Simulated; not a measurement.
# Is Mn3BSb (Mn3SbB antiperovskite) a stable metal?

Question: is the lattice of Mn3BSb (Mn3SbB antiperovskite) stable, and if so, what are its coupling constant and resistivity?

Calculated with an electronic-structure code; DFT PBE, scalar-relativistic, plane waves, PAW.

The structure was built from a prototype and need not be the compound's stable phase.

**1. The structure**

The structure is cubic, space group Pm-3m (No. 221). Conventional cell: a = 4.137 Å, b = 4.137 Å, c = 4.137 Å, α = 90.00°, β = 90.00°, γ = 90.00°. Nearest to Sb lie 12 Mn at 2.93 Å. Mn has 2 B at 2.07 Å and 8 Mn at 2.93 Å and 4 Sb at 2.93 Å nearest. B has 6 Mn at 2.07 Å nearest. Farther neighbours are not listed.

As a file:

```cif
data_structure
_symmetry_space_group_name_H-M 'P 1'
_symmetry_Int_Tables_number 1
_cell_length_a 4.1369
_cell_length_b 4.1369
_cell_length_c 4.1369
_cell_angle_alpha 90.000
_cell_angle_beta 90.000
_cell_angle_gamma 90.000
_cell_volume 70.80
loop_
_atom_site_label
_atom_site_type_symbol
_atom_site_fract_x
_atom_site_fract_y
_atom_site_fract_z
_atom_site_occupancy
Sb1 Sb 0.00000 0.00000 0.00000 1
Mn2 Mn 0.50000 0.50000 0.00000 1
Mn3 Mn 0.50000 0.00000 0.50000 1
Mn4 Mn 0.00000 0.50000 0.50000 1
B5 B 0.50000 0.50000 0.50000 1
```

**2. Relaxing cell and atoms**

Lattice constant and positions set the bands and the force constants, so the cell is relaxed first.

The input, input.yaml:

```yaml
crystal:
  lattice:
    - [4.13693, 0.0, 0.0]
    - [0.0, 4.13693, 0.0]
    - [0.0, 0.0, 4.13693]
  atoms:
    - { symbol: Sb, position: [0.0, 0.0, 0.0] }
    - { symbol: Mn, position: [0.5, 0.5, 0.0], spin: 3.11 }
    - { symbol: Mn, position: [0.5, 0.0, 0.5], spin: 3.11 }
    - { symbol: Mn, position: [0.0, 0.5, 0.5], spin: 3.11 }
    - { symbol: B, position: [0.5, 0.5, 0.5], spin: -0.21 }
kpoints:
  mp_grid: { grid: [6, 6, 6] }
hamiltonian:
  xc: pbe
scf:
  occupations: { method: gaussian, width: 0.1 }
output:
  forces: true
  stress: true
  eigenvalues: true
  populations: true
magnetization:
  spin_polarized: true
relax:
  adjacent_minimum: "off"
  f_tol: 0.005
  max_steps: 80
  cell: { stress_tol: 0.05 }
```

The run is started by

```sh
> dft run input.yaml --threads 4 --pin off --max-ram 16384MiB --backend cpu --events-out ev --progress --plain --runs-dir out
```

Numbers of over 12 decimals in the logs are rounded to 6 here.

Log:

```text
Engine: dft, aarch64-unknown-linux-gnu
Pseudopotentials: kind: paw
Pseudopotential: Sb, paw, valence charge 15, recommended cutoff 420 eV (normal), Sb.paw
Pseudopotential: Mn, paw, valence charge 15, recommended cutoff 420 eV (normal), Mn.paw
Pseudopotential: B, paw, valence charge 3, recommended cutoff 420 eV (normal), B.paw
Functional definition: PBE
  parameter kappa = 0.804
  parameter beta = 0.066725
  exchange = pbe_x(kappa = kappa, mu = beta*pi^2/3)
  correlation = pbe_c(beta = beta)
Crystal: 5 atoms, lattice volume = 70.800 Å³
Basis set: ecut = 420 eV, 1357 PW (Γ), exchange–correlation on 60×60×60 points (8 copies of the dense FFT grid, shifted against one another)
Bands: 44, of which v1, the nominal top of the filled ones, is band 32 counted from 1 (31 counted from 0)
Symmetry: 48 space group operations
Space group: Pm-3m (ITA 221), of the structure as read, at distance tolerance 4.1e-5 Å
Magnetic group: BNS 221.92 (UNI 1594), of the structure as read, at distance tolerance 4.1e-5 Å
k-points: 20 of 216
Non-local potential: Sb, projectors of the file, l = 0: 2, l = 1: 2, l = 2: 2, l = 3: 2
Non-local potential: Mn, projectors of the file, l = 0: 3, l = 1: 2, l = 2: 3, l = 3: 1
Non-local potential: B, projectors of the file, l = 0: 2, l = 1: 2, l = 2: 1
PAW form: soft (Blöchl's): semilocal exchange-correlation on the pseudo side does not see the compensation charge
PAW one-centre angular grid: Sb, 590 points (default); XC on 64 Gauss nodes
PAW one-centre angular grid: Mn, 590 points (default); XC on 64 Gauss nodes
PAW one-centre angular grid: B, 110 points (default); XC on 64 Gauss nodes
Initial density: superposition of atomic densities (chi_scale 0.1, normalization cell)
Starting moments: Σ|m| = 9.54 μB on 4 of 5 sites
Initial wavefunctions: pseudopotential atomic-orbital guess
Functional: x = pbe(κ = 0.804, μ = 0.219515), c = pbe(β = 0.066725)
SCF iter   1: F=—  HF=-18329.234329 eV  |F-HF|=—  |Δ(HF+E_count)|=         —  Δρ=3.47e-2 (↑2.50e-2 ↓3.47e-2)  dr2=3.79e0  dr2_m=2.15e-1  M=8.904 μB ∫|m|=9.304 μB  β_m=0.30  ethr=3.10e-3  ⟨swp⟩=7.3  Hψ=6388  notcnv=0
Mixer restart at iter 1: flushing history
preconditioner: auto → Kerker (q_TF=auto, 2.676 Å⁻¹)  [metal: Δε(μ)=0.027 eV  Ē_g=7.143 eV  σ=0.100 eV  W_gap=0.15  n_scr=26 (ndim 8)  ℏωp=23.8 eV  f_vac=0.000  D(μ)=3.78/eV (n_scr^D=32)]
spin=Collinear: Kerker preconditioning applied to the charge; magnetization (m = ρ↑ − ρ↓) channel mixes plain (no charge-response kernel on spin).
SCF iter   2: F=—  HF=-18332.665817 eV  |F-HF|=—  |Δ(HF+E_count)|=    3.43e0  Δρ=2.59e-2 (↑2.35e-2 ↓2.59e-2)  dr2=3.09e0  dr2_m=1.60e-1  M=8.954 μB ∫|m|=9.431 μB  β_m=0.65  ethr=3.10e-3  ⟨swp⟩=2.0  Hψ=2428  notcnv=0  defer=120
SCF iter   3: F=—  HF=-18336.673732 eV  |F-HF|=—  |Δ(HF+E_count)|=    4.01e0  Δρ=1.43e-2 (↑1.25e-2 ↓1.43e-2)  dr2=1.58e0  dr2_m=1.58e-2  M=8.932 μB ∫|m|=9.557 μB  β_m=0.82  ethr=3.10e-3  ⟨swp⟩=2.5  Hψ=2720  notcnv=0  defer=125
SCF iter   4: F=—  HF=-18336.325748 eV  |F-HF|=—  |Δ(HF+E_count)|=   3.48e-1  Δρ=5.45e-3 (↑5.45e-3 ↓5.17e-3)  dr2=8.85e-2  dr2_m=2.28e-3  M=8.877 μB ∫|m|=9.673 μB  β_m=0.84  ethr=2.50e-3  ⟨swp⟩=2.7  Hψ=2697  notcnv=0  defer=137
SCF iter   5: F=—  HF=-18336.525877 eV  |F-HF|=—  |Δ(HF+E_count)|=         —  Δρ=1.99e-3 (↑1.39e-3 ↓1.99e-3)  dr2=5.22e-3  dr2_m=2.90e-4  M=8.883 μB ∫|m|=9.646 μB  β_m=0.84  ethr=1.40e-4  ⟨swp⟩=2.0  Hψ=2765  notcnv=0  defer=137
Mixer restart at iter 5: flushing history
SCF iter   6: F=—  HF=-18336.528105 eV  |F-HF|=—  |Δ(HF+E_count)|=   2.23e-3  Δρ=1.42e-3 (↑1.42e-3 ↓1.04e-3)  dr2=9.41e-4  dr2_m=7.71e-4  M=8.915 μB ∫|m|=9.682 μB  β_m=0.92  ethr=8.28e-6  ⟨swp⟩=2.1  Hψ=2547  notcnv=0  defer=135
SCF iter   7: F=—  HF=-18336.528464 eV  |F-HF|=—  |Δ(HF+E_count)|=   3.59e-4  Δρ=6.42e-4 (↑6.42e-4 ↓5.83e-4)  dr2=7.05e-4  dr2_m=9.89e-6  M=8.915 μB ∫|m|=9.682 μB  β_m=0.87  ethr=1.49e-6  ⟨swp⟩=2.0  Hψ=3037  notcnv=0  defer=135
SCF iter   8: F=—  HF=-18336.528484 eV  |F-HF|=—  |Δ(HF+E_count)|=   2.02e-5  Δρ=4.54e-4 (↑4.54e-4 ↓1.50e-4)  dr2=8.40e-5  dr2_m=4.43e-5  M=8.933 μB ∫|m|=9.701 μB  β_m=0.94  ethr=1.12e-6  ⟨swp⟩=2.0  Hψ=2911  notcnv=0  defer=135
SCF iter   9: F=—  HF=-18336.528464 eV  |F-HF|=—  |Δ(HF+E_count)|=   2.01e-5  Δρ=4.84e-5 (↑4.84e-5 ↓3.81e-5)  dr2=2.75e-6  dr2_m=5.07e-7  M=8.931 μB ∫|m|=9.699 μB  β_m=0.90  ethr=1.33e-7  ⟨swp⟩=2.5  Hψ=2826  notcnv=0  defer=135
SCF iter  10: F=—  HF=-18336.528463 eV  |F-HF|=—  |Δ(HF+E_count)|=   5.98e-7  Δρ=1.37e-5 (↑9.57e-6 ↓1.37e-5)  dr2=3.68e-7  dr2_m=2.62e-8  M=8.930 μB ∫|m|=9.699 μB  β_m=0.95  ethr=4.36e-9  ⟨swp⟩=2.0  Hψ=2493  notcnv=0  defer=135
SCF iter  11: F=—  HF=-18336.528463 eV  |F-HF|=—  |Δ(HF+E_count)|=   2.03e-7  Δρ=1.18e-5 (↑5.75e-6 ↓1.18e-5)  dr2=2.20e-7  dr2_m=1.06e-8  M=8.930 μB ∫|m|=9.699 μB  β_m=0.97  ethr=5.85e-10  ⟨swp⟩=1.6  Hψ=2078  notcnv=0  defer=135
SCF iter  12: F=—  HF=-18336.528463 eV  |F-HF|=—  |Δ(HF+E_count)|=   1.63e-8  Δρ=6.15e-6 (↑6.15e-6 ↓5.25e-6)  dr2=8.35e-8  dr2_m=3.48e-10  M=8.930 μB ∫|m|=9.698 μB  β_m=0.95  ethr=3.49e-10  ⟨swp⟩=2.0  Hψ=2481  notcnv=0  defer=135
SCF iter  13: F=-18336.528463 eV  HF=-18336.528463 eV  |F-HF|=3.87e-8  |Δ(HF+E_count)|=   1.64e-8  Δρ=4.42e-6 (↑3.72e-6 ↓4.42e-6)  dr2=4.54e-8  dr2_m=3.24e-10  M=8.930 μB ∫|m|=9.698 μB  ethr=1.33e-10  ⟨swp⟩=8.3  Hψ=6960  notcnv=0
SCF 1 converged in 13 iterations: F = -18336.528463 eV  dr2 = 4.54e-8
  greatest PAW one-centre occupation: 1.002 electrons in one spin orbital (limit 2), on the Mn atom at site 1 (counted from 0), in its partial waves of l = 1
relax step   1: F+E_penalty+E_count = -18336.52846332 eV  Δ(F+E_penalty+E_count) = +0.000e0 eV  max|allowed force component| = 4.912e-29 eV/Å  Δτ_max = 0.0000 Å  P = -2.188 GPa  Ω = 70.800 Å³  (13 SCF iters, dr2 threshold 1.00e-7 eV, accepted)
Crystal: 5 atoms, lattice volume = 69.732 Å³
Initial density: handed on by an earlier stage of this run
Starting moments: Σ|m| = 9.54 μB on 4 of 5 sites; this step starts from the density that it was given
Initial wavefunctions: those handed on with the density
iter 1 solved again at ethr=1.27e-5 eV; its pass at ethr=3.10e-3 eV (dr2=8.01e-3 eV) is discarded
SCF iter   1: F=—  HF=-18336.538184 eV  |F-HF|=—  |Δ(HF+E_count)|=         —  Δρ=5.38e-3 (↑5.38e-3 ↓2.76e-3)  dr2=7.93e-3  dr2_m=1.00e-2  M=8.764 μB ∫|m|=9.527 μB  β_m=0.65  ethr=1.27e-5  ⟨swp⟩=1.5  Hψ=7481  notcnv=0
preconditioner: auto → none  [metal: Δε(μ)=0.041 eV  Ē_g=7.117 eV  σ=0.100 eV  W_gap=0.23  n_scr=6 (ndim 8)  ℏωp=23.9 eV  f_vac=0.000  D(μ)=4.39/eV (n_scr^D=32)]
[...]
SCF iter   6: F=—  HF=-18336.543978 eV  |F-HF|=—  |Δ(HF+E_count)|=   1.56e-4  Δρ=6.75e-5 (↑1.93e-5 ↓6.75e-5)  dr2=4.52e-6  dr2_m=7.19e-7  M=8.538 μB ∫|m|=9.306 μB  β_m=0.79  ethr=5.53e-8  ⟨swp⟩=2.0  Hψ=2464  notcnv=0  defer=8
SCF iter   7: F=—  HF=-18336.543996 eV  |F-HF|=—  |Δ(HF+E_count)|=   1.80e-5  Δρ=1.13e-5 (↑6.47e-6 ↓1.13e-5)  dr2=8.32e-8  dr2_m=3.19e-8  M=8.536 μB ∫|m|=9.304 μB  β_m=0.81  ethr=7.18e-9  ⟨swp⟩=2.2  Hψ=2947  notcnv=0  defer=9
SCF iter   8: F=-18336.543997 eV  HF=-18336.543997 eV  |F-HF|=3.39e-8  |Δ(HF+E_count)|=   2.17e-7  Δρ=5.41e-6 (↑5.33e-6 ↓5.41e-6)  dr2=4.71e-8  dr2_m=4.91e-9  M=8.536 μB ∫|m|=9.303 μB  ethr=1.32e-10  ⟨swp⟩=3.4  Hψ=6375  notcnv=0
SCF 3 converged in 8 iterations: F = -18336.543997 eV  dr2 = 4.71e-8
relax step   3: F+E_penalty+E_count = -18336.54399664 eV  Δ(F+E_penalty+E_count) = -3.441e-3 eV  max|allowed force component| = 2.877e-29 eV/Å  Δτ_max = 0.0000 Å  P = +0.545 GPa  Ω = 68.526 Å³  energy of the carried Pulay correction = +1.280e-3 eV  (8 SCF iters, dr2 threshold 5.00e-7 eV, accepted)
[...]
relax step   4: F+E_penalty+E_count = -18336.54437612 eV  Δ(F+E_penalty+E_count) = -3.795e-4 eV  max|allowed force component| = 1.310e-29 eV/Å  Δτ_max = 0.0000 Å  P = +0.012 GPa  Ω = 68.858 Å³  energy of the carried Pulay correction = +1.091e-3 eV  (7 SCF iters, dr2 threshold 5.00e-7 eV, accepted)
Initial wavefunctions: pseudopotential atomic-orbital guess (no wavefunctions were taken with the density)
iter 1 solved again at ethr=3.08e-8 eV; its pass at ethr=3.10e-3 eV (dr2=1.94e-5 eV) is discarded
SCF iter   1: F=—  HF=-18336.543270 eV  |F-HF|=—  |Δ(HF+E_count)|=         —  Δρ=3.88e-5 (↑2.72e-5 ↓3.88e-5)  dr2=1.32e-6  dr2_m=1.19e-7  M=8.575 μB ∫|m|=9.349 μB  β_m=0.65  ethr=3.08e-8  ⟨swp⟩=3.5  Hψ=11494  notcnv=0
preconditioner: auto → none  [metal: Δε(μ)=0.022 eV  Ē_g=7.164 eV  σ=0.100 eV  W_gap=0.12  n_scr=6 (ndim 8)  ℏωp=24.1 eV  f_vac=0.000  D(μ)=3.85/eV (n_scr^D=32)]
SCF iter   2: F=—  HF=-18336.543271 eV  |F-HF|=—  |Δ(HF+E_count)|=   6.47e-7  Δρ=1.97e-5 (↑1.97e-5 ↓1.57e-5)  dr2=7.45e-7  dr2_m=4.16e-8  M=8.575 μB ∫|m|=9.349 μB  β_m=0.43  ethr=2.10e-9  ⟨swp⟩=2.0  Hψ=2303  notcnv=0
SCF iter   3: F=—  HF=-18336.543271 eV  |F-HF|=—  |Δ(HF+E_count)|=   5.35e-7  Δρ=1.12e-5 (↑1.12e-5 ↓1.04e-5)  dr2=5.43e-8  dr2_m=2.79e-8  M=8.575 μB ∫|m|=9.349 μB  β_m=0.48  ethr=1.18e-9  ⟨swp⟩=2.5  Hψ=2787  notcnv=0
SCF iter   4: F=—  HF=-18336.543272 eV  |F-HF|=—  |Δ(HF+E_count)|=   3.95e-7  Δρ=6.36e-6 (↑3.00e-6 ↓6.36e-6)  dr2=2.00e-8  dr2_m=7.68e-9  M=8.575 μB ∫|m|=9.349 μB  β_m=0.58  ethr=8.62e-11  ⟨swp⟩=2.0  Hψ=2187  notcnv=0
SCF iter   5: F=—  HF=-18336.543272 eV  |F-HF|=—  |Δ(HF+E_count)|=   1.62e-7  Δρ=4.86e-6 (↑4.67e-6 ↓4.86e-6)  dr2=7.58e-9  dr2_m=1.27e-8  M=8.575 μB ∫|m|=9.349 μB  β_m=0.79  ethr=3.18e-11  ⟨swp⟩=2.0  Hψ=2956  notcnv=0
SCF iter   6: F=—  HF=-18336.543272 eV  |F-HF|=—  |Δ(HF+E_count)|=   1.36e-7  Δρ=3.09e-6 (↑3.09e-6 ↓8.08e-7)  dr2=5.75e-9  dr2_m=1.45e-9  M=8.574 μB ∫|m|=9.348 μB  β_m=0.78  ethr=1.20e-11  ⟨swp⟩=2.8  Hψ=3251  notcnv=0
SCF iter   7: F=—  HF=-18336.543272 eV  |F-HF|=—  |Δ(HF+E_count)|=   2.21e-9  Δρ=3.99e-7 (↑3.99e-7 ↓2.99e-7)  dr2=2.97e-10  dr2_m=1.78e-11  M=8.574 μB ∫|m|=9.348 μB  β_m=0.85  ethr=9.13e-12  ⟨swp⟩=2.2  Hψ=2237  notcnv=0
SCF iter   8: F=—  HF=-18336.543272 eV  |F-HF|=—  |Δ(HF+E_count)|=   1.88e-9  Δρ=5.90e-8 (↑2.97e-8 ↓5.90e-8)  dr2=7.30e-13  dr2_m=1.11e-12  M=8.574 μB ∫|m|=9.348 μB  β_m=0.92  ethr=1.00e-12  ⟨swp⟩=2.0  Hψ=2295  notcnv=0
SCF iter   9: F=-18336.543272 eV  HF=-18336.543272 eV  |F-HF|=7.28e-12  |Δ(HF+E_count)|=  7.28e-12  Δρ=1.50e-8 (↑1.35e-8 ↓1.50e-8)  dr2=4.67e-13  dr2_m=1.04e-14  M=8.574 μB ∫|m|=9.348 μB  ethr=1.00e-12  ⟨swp⟩=2.0  Hψ=4894  notcnv=0
SCF 5 converged in 9 iterations: F = -18336.543272 eV  dr2 = 4.67e-13
relax step   5: F+E_penalty+E_count = -18336.54327185 eV  Δ(F+E_penalty+E_count) = +1.104e-3 eV  max|allowed force component| = 2.264e-29 eV/Å  Δτ_max = 0.0000 Å  P = +0.010 GPa  Ω = 68.858 Å³  stress off target by 9.65e-3 GPa  SCF on the basis re-selected at this cell (its energy is not comparable with the rows above)  (9 SCF iters)
basis re-selected at this cell: Δ(F+E_penalty+E_count) = +1.104e-3 eV, ΔP = -0.002 GPa vs the last step (what re-selecting the basis moved, of the pressure what is left beyond the Pulay correction that the steps carried, after the strain that the cell walked since its last selection, with what the two solves' SCF thresholds leave and, on support functions, any second-order correction that the steps lacked; it is no m [...]
SCF converged after 9 iterations
Magnetization: 8.5744 μB (35.7872 up, 27.2128 down)
Absolute magnetization: 9.3489 μB (∫|ρ↑−ρ↓|, with the PAW one-centre terms)
Spin contamination: 0.2287 ħ² per cell (⟨S²⟩ above its minimum at these occupations)
Per-site moments (μB) at R_I (Å): [(-0.062676, 1.195528), (2.601047, 0.845366), (2.601047, 0.845366), (2.601047, 0.845366), (-0.201711, 0.845366)]
Free energy (F): -18336.543272 eV
Harris-Foulkes:  -18336.543272 eV  (|F-HF|=7.28e-12)
Internal energy: -18336.524019 eV  (E = F + TS)
E sigma→0 (E₀):  -18336.533645 eV
Entropy (-TS):   -0.019253 eV (-3.851 meV/atom)
Fermi energy:    15.523683 eV
--- Per-component energies (eV) ---
  E_band       = -758.090951
  E_kinetic    = 1174.062517
  E_local      = -7098.856293  (includes V_loc(G=0)·N_el)
  E_nonlocal   = 1112.195721
  E_hartree    = 3018.247497
  E_xc         = -511.697118
  E_vxc        = -571.178578  (∫ρ·V_xc dr)
  E_paw        = -8564.982890  (= ΣΔE_a)
  E_vpaw       = -1410.809211  (= ΣTr[D̂ρ^β])
  E_aug_tail   = -0.000033  (compensation charges beyond the density's cutoff)
  E_ewald      = -7465.493419
  E_smearing   = -0.019253  (= −TS)
  E_closure    = 0.000000  (closes the sum)
  Σ components = -18336.543272   (vs F -18336.543272, Δ=0.00e0)
--- Forces (eV/Å), atoms counted from 1 ---
  atom   1  Sb    -0.00000000    -0.00000000    -0.00000000
  atom   2  Mn    -0.00000000    -0.00000000     0.00000000
  atom   3  Mn    -0.00000000     0.00000000    -0.00000000
  atom   4  Mn     0.00000000     0.00000000    -0.00000000
  atom   5  B      0.00000000    -0.00000000     0.00000000
  max |Σ_I F_I| component: 2.63e-29 eV/Å
--- Stress (GPa, compression-positive) ---
        0.009650      -0.000000       0.000000
       -0.000000       0.009650       0.000000
        0.000000       0.000000       0.009650
  P = ⅓ Tr σ = 0.0097 GPa (0.097 kbar)
--- Band table (eV; the first three rows and the last of 40) ---
  k-point 0 ↑: bands = [... 28 lower, 13.6029, 13.6029, 14.0698, 14.0698, 14.5879, 14.8847, 14.8847, 14.8847, ... 8 higher]
  k-point 1 ↑: bands = [... 28 lower, 13.5968, 13.7719, 13.7719, 14.0699, 14.4798, 14.8850, 15.0055, 15.0055, ... 8 higher]
  k-point 2 ↑: bands = [... 28 lower, 13.3705, 13.7608, 13.7608, 14.0271, 14.2212, 14.8855, 15.7156, 15.7156, ... 8 higher]
  k-point 19 ↓: bands = [... 28 lower, 15.7016, 15.7016, 15.7016, 16.8556, 16.8556, 17.1983, 17.6004, 17.6004, ... 8 higher]
--- Relaxed structure (4 steps of the walk, 4 accepted, 1 SCFs on fresh bases) ---
  F+E_penalty+E_count = -18336.54327185 eV   max|allowed force component| = 2.264e-29 eV/Å   (the final SCF, on the basis selected at the relaxed cell)
  cell:  # Å, volume = 68.8577 Å³
    - [4.098745, 0, 0.0]
    - [0, 4.098745, 0.0]
    - [0, 0.0, 4.098745]
  atoms:
    - { symbol: Sb, position: [0, 0, 0] }
    - { symbol: Mn, position: [0.5, 0.5, 0] }
    - { symbol: Mn, position: [0.5, 0, 0.5] }
    - { symbol: Mn, position: [0, 0.5, 0.5] }
    - { symbol: B, position: [0.5, 0.5, 0.5] }
--- Löwdin populations: 5 sites ---
  site symbol       q [e]    m [muB]
     0     Sb     15.2801    -0.1368
     1     Mn     14.4106     3.0514
     2     Mn     14.4106     3.0514
     3     Mn     14.4106     3.0514
     4      B      4.0376    -0.4083
  spilling = 0.007154 (of n_electrons = 63.000000)
```

It took 14 s on 4 threads of Arm Neoverse V1, shared host; peak memory 0.48 GiB.

Relaxation path:

```
step  energy less that of the first step (eV)  largest force component (eV/Å)  pressure (GPa)  volume (Å³)
   1                                   0.0000                          0.0000           -2.19        70.80
   2                                  -0.0121                          0.0000           -1.18        69.73
   3                                  -0.0155                          0.0000            0.54        68.53
   4                                  -0.0159                          0.0000            0.01        68.86
  5*                                  -0.0148                          0.0000            0.01        68.86
```

Relaxation steps marked * repeat the geometry before them on a plane-wave basis chosen anew for their cell, so energy and pressure can jump there.

Forces are held to the 48 operations that the run works with; a distortion that breaks them can't arise in this run.

```
conventional cell, symmetrised  before  after  change
                         a (Å)   4.137  4.099  -0.9 %
                         b (Å)   4.137  4.099  -0.9 %
                         c (Å)   4.137  4.099  -0.9 %
              volume (Å³/atom)   14.16  13.77  -2.7 %
```

This step gave:

| Property | Result |
| --- | --- |
| magnetization | 8.574 μB |
| absolute magnetization | 9.349 μB |
| site moments | -0.06268, 2.601, 2.601, 2.601, -0.2017 μB |
| pressure | 0.009650 GPa |
| volume per atom | 13.77 Å³ |
| metallic on mesh | yes |
| gap on the k-mesh | 0 eV |

The largest force is now zero by symmetry and the largest stress component 0.0097 GPa, small enough for phonons.

(Continued in part 2 of 3.)

[Logs are printed without paths, hosts, clocks, repeated set-up lines and the standing remarks that a program may print on its own settings, such as how far it seeks lower states.]

[Hosts, paths, dates, database ids (printed as entryN), source tags and the programs' standing remarks are cut or masked in the printed files.]
